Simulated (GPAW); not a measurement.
# Screening of a field by Ga2SSe monolayer, part 2 of 2

Aim: the dipole that a field along the normal induces in Ga2SSe monolayer.

GPAW 26.7.0; GPAW, PAW setups; layer in a repeated cell with vacuum, relaxation of atoms and in-plane cell (the session's first sound run).

So far. Step 4 (Field on): The dipole is now -0.106 e Å, against -0.019 in the run without a field. Step 5 (In a field): The dipole is now -0.0625 e Å, against -0.019 in the run without a field.

## Step 8: Field on

Level of this step: GPAW, PAW setups; slab in vacuum (GPAW).

Contents of run.py:

```python
import json
import numpy as np
from ase import Atoms
from gpaw import GPAW, PW
from gpaw.external import ConstantElectricField

slab = Atoms(
    ['Se', 'Ga', 'Ga', 'S'],
    positions=[
        [0.00000, 2.15534, 7.00000],
        [0.00000, 0.00000, 8.21950],
        [-0.00000, -0.00000, 10.69592],
        [0.00000, 2.15534, 11.74851]],
    cell=[[3.73316, 0.0, 0.0], [-1.86658, 3.23301, 0.0], [0.0, 0.0, 18.7485]],
    pbc=[True, True, False])

slab.calc = GPAW(mode=PW(400), xc='PBE', kpts={'size': (9, 9, 1), 'gamma': True},
                 occupations={'name': 'fermi-dirac', 'width': 0.05}, nbands='200%',
                 convergence={'density': 1e-05}, maxiter=200,
                 poissonsolver={'dipolelayer': 'xy'},
                 external=ConstantElectricField(0.1, [0, 0, 1]),
                 symmetry={'tolerance': 1e-3}, txt='slab.txt')
result = {}
energy = slab.get_potential_energy()
fermi = slab.calc.get_fermi_level()
v = slab.calc.get_electrostatic_potential().mean((0, 1)) - fermi
n = slab.calc.get_pseudo_density().mean((0, 1))
L = slab.cell[2, 2]
z = np.arange(len(v)) * L / len(v)
low, high = slab.positions[:, 2].min(), slab.positions[:, 2].max()
below, above = np.interp([low - 4.8, high + 4.8], z, v)
slopes = [np.interp(x, z, np.gradient(v, z)) for x in (low - 4.8, high + 4.8)]
eps = np.array([[slab.calc.get_eigenvalues(k, s) for k in range(len(slab.calc.get_ibz_k_points()))]
                for s in range(slab.calc.get_number_of_spins())]) - fermi
top, bottom = eps[eps < 0].max(), eps[eps > 0].min()
dipole = slab.get_dipole_moment()[2]
print(f'energy {energy:.4f} eV, Fermi level {fermi:.4f} eV, dipole {dipole:.5f} e A')
print(f'potential 4.8 A off the faces, from the Fermi level: lower {below:.4f} eV, upper {above:.4f} eV')
print(f'slope of the potential there: lower {slopes[0]:.5f}, upper {slopes[1]:.5f} eV/A')
print(f'nearest levels on the mesh: {top:.4f} and {bottom:.4f} eV')
print('magnetic moment', round(slab.get_magnetic_moment(), 3))
result.update(energy=energy, fermi=fermi, dipole=dipole, below=below, above=above, slopes=slopes, edges=[top, bottom],
              z=z.tolist(), v=v.tolist(), n=n.tolist(), positions=slab.positions.tolist(),
              forces=slab.get_forces(apply_constraint=False).tolist(), moments=slab.get_magnetic_moments().tolist())
json.dump(result, open('result.json', 'w'))
```

Launch:

```bash
> OMP_NUM_THREADS=1 OPENBLAS_NUM_THREADS=1 python run.py
```

What it wrote:

```text
energy -15.8410 eV, Fermi level -0.9544 eV, dipole 0.02514 e A
potential 4.8 A off the faces, from the Fermi level: lower 5.1762 eV, upper 4.7992 eV
slope of the potential there: lower -0.00005, upper 0.00001 eV/A
nearest levels on the mesh: -1.0750 and 0.9465 eV
magnetic moment 0.0
```

Wall time 49 s (1 thread of Arm Neoverse V2, shared host); peak memory 0.27 GiB.

Electrostatic potential energy of an electron (without an applied field's), less the Fermi level, planar mean against z:

z (Å), electrostatic potential energy of an electron (without an applied field's), less the Fermi level, planar mean (eV) and a bar from the least value:
```
      0.0        5.0 ##############################
      0.5        5.2 ##############################
      1.0        5.2 ##############################
      1.5        5.2 ##############################
      2.0        5.2 ##############################
      2.5        5.2 ##############################
      3.0        5.2 ##############################
      3.5        5.2 ##############################
      4.0        5.2 ##############################
      4.5        5.1 ##############################
      5.0        5.1 ##############################
      5.5        4.6 #############################
      6.0        2.9 ###########################
      6.5       -4.1 #################
      7.0      -15.9 
      7.5       -8.3 ###########
      8.0       -9.0 ##########
      8.5       -7.0 #############
      9.0       -0.1 #######################
      9.5        1.8 #########################
     10.0       -1.0 #####################
     10.5       -8.5 ###########
     11.0       -9.4 #########
     11.5      -12.3 #####
     12.0       -9.6 #########
     12.5        1.0 ########################
     13.0        4.0 ############################
     13.5        4.6 #############################
     14.0        4.8 #############################
     14.5        4.8 #############################
     15.0        4.8 #############################
     15.5        4.8 #############################
     16.0        4.8 #############################
     16.5        4.8 #############################
     17.0        4.8 #############################
     17.5        4.8 #############################
     18.0        4.8 #############################
     18.5        4.9 ##############################
```

The dipole is now 0.0251 e Å, against -0.019 in the run without a field.

## Step 9: In a field

run.py: that of step 8 with these lines changed.

```diff
@@ -20,3 +20,3 @@
                  poissonsolver={'dipolelayer': 'xy'},
-                 external=ConstantElectricField(0.1, [0, 0, 1]),
+                 external=ConstantElectricField(0.2, [0, 0, 1]),
                  symmetry={'tolerance': 1e-3}, txt='slab.txt')
```

What it wrote:

```text
energy -15.8457 eV, Fermi level -0.9574 eV, dipole 0.06898 e A
potential 4.8 A off the faces, from the Fermi level: lower 5.5117 eV, upper 4.4770 eV
slope of the potential there: lower -0.00004, upper 0.00004 eV/A
nearest levels on the mesh: -1.0762 and 0.9460 eV
magnetic moment 0.0
```

Elapsed: 50 s, on 1 thread; peak memory 0.27 GiB.

The dipole is now 0.0690 e Å, against -0.019 in the run without a field.

## Step 10: Field on

run.py: that of step 9 with these lines changed.

```diff
@@ -20,3 +20,3 @@
                  poissonsolver={'dipolelayer': 'xy'},
-                 external=ConstantElectricField(0.2, [0, 0, 1]),
+                 external=ConstantElectricField(0.3, [0, 0, 1]),
                  symmetry={'tolerance': 1e-3}, txt='slab.txt')
```

What it wrote:

```text
energy -15.8548 eV, Fermi level -0.9828 eV, dipole 0.11288 e A
potential 4.8 A off the faces, from the Fermi level: lower 5.8707 eV, upper 4.1775 eV
slope of the potential there: lower -0.00005, upper 0.00008 eV/A
nearest levels on the mesh: -1.0560 and 0.9662 eV
magnetic moment 0.0
```

It took 53 s on 1 thread; peak memory 0.26 GiB.

The dipole is now 0.113 e Å, against -0.019 in the run without a field.

## Step 11: The series

The members are put on one axis.

This step: induced dipole against applied field (GPAW 26.7.0).

Table of dipole along the normal by field:

| field (V/Å) | dipole along the normal (e·Å) |
| --- | --- |
| -0.200 | -0.106 |
| -0.100 | -0.0625 |
| -0.050 | -0.0406 |
| 0.000 | -0.0189 |
| 0.050 | 0.00323 |
| 0.100 | 0.0251 |
| 0.200 | 0.0690 |
| 0.300 | 0.113 |

## Step 12: A changed run

One more run, with changed settings.

This step: GPAW, PAW setups; slab in vacuum (GPAW 26.7.0).

run.py: that of step 10 with these lines changed.

```diff
@@ -3,4 +3,3 @@
 from ase import Atoms
-from gpaw import GPAW, PW
-from gpaw.external import ConstantElectricField
+from gpaw import GPAW
 
@@ -16,7 +15,6 @@
 
-slab.calc = GPAW(mode=PW(400), xc='PBE', kpts={'size': (9, 9, 1), 'gamma': True},
+slab.calc = GPAW(mode='fd', h=0.4, xc='PBE', kpts={'size': (9, 9, 1), 'gamma': True},
                  occupations={'name': 'fermi-dirac', 'width': 0.05}, nbands='200%',
-                 convergence={'density': 1e-05}, maxiter=200,
+                 convergence={'density': 1e-05}, maxiter=50,
                  poissonsolver={'dipolelayer': 'xy'},
-                 external=ConstantElectricField(0.3, [0, 0, 1]),
                  symmetry={'tolerance': 1e-3}, txt='slab.txt')
```

What it wrote:

```text
energy -11.0156 eV, Fermi level -4.9343 eV, dipole -0.02591 e A
potential 4.8 A off the faces, from the Fermi level: lower 4.7400 eV, upper 5.1286 eV
slope of the potential there: lower -0.00012, upper 0.00008 eV/A
nearest levels on the mesh: -1.0841 and 0.9535 eV
magnetic moment 0.0
```

Run time: 7.2 s. Hardware: 1 thread; peak memory 0.13 GiB.

The run finished. A setting was moved off its sound value on purpose, so it serves as a test and not as the result.

The fault put into the input: a grid far too coarse (mode = "fd" and h = 0.4).

Side by side:

| quantity | this run | sound run | difference |
| --- | --- | --- | --- |
| dipole along the normal (e·Å) | -0.025911 | -0.018887 | -0.00702 |
| upper work function (eV) | 5.1286 | 5.1276 | 1.0e-3 |
| lower work function (eV) | 4.7400 | 4.8475 | -0.107 |
| upper ionisation energy (eV) | 6.2127 | 6.1963 | 0.0164 |

The two runs differ clearly in the lower work function: 4.74 eV against 4.85 eV.

## Step 13: What came out

```yaml
work_function_upper_and_lower_face_fermi_level_placed_in_the_gap_by_the_smearing: 5.128 and 4.847 eV
ionisation_energy_from_the_upper_face_highest_filled_level_on_the_mesh: 6.20 eV
electron_affinity_from_the_upper_face_lowest_empty_kohn_sham_level_on_the_mesh: 4.18 eV
dipole_along_the_normal: -0.0189 e Å
induced_dipole_per_field: 0.438 e Å per V/Å
out_of_plane_polarisability_per_area_alpha_eps_0_a: 6.57 Å
```

In words: The field induces 0.438 e Å per V/Å, a polarisable thickness α/(ε0 A) of 6.57 Å beside 4.75 Å between the outermost nuclei. A perfect conductor would give the distance between its two image planes; a dielectric of thickness t gives t(1 - 1/ε). The two faces differ by 0.28 eV, the step that the slab's dipole makes (e p/(ε0 A) gives 0.28 eV), so the dipole layer is needed. The levels nearest the Fermi level on the mesh lie 2.02 eV apart, so the slab is gapped there: the smearing puts the Fermi level inside the gap, and from either face the ionisation energy is the work function plus 1.1 eV. Both are Kohn-Sham levels on the mesh, and semilocal gaps are too small, so the affinity tends to come out too large and the ionisation energy too small. The induced dipole is linear in the field over this range. The relaxation of atoms and cell ran in a fully periodic cell without the dipole layer, so the atoms of this polar layer felt a small spurious field. The layer's cell and atoms come from the relaxation; spin-orbit coupling and temperature are left out.

[Logs are printed without paths, hosts, clocks, repeated set-up lines and the standing remarks that a program may print on its own settings, such as how far it seeks lower states.]

[Hosts, paths, dates, database ids (printed as entryN), source tags and the programs' standing remarks are cut or masked in the printed files.]
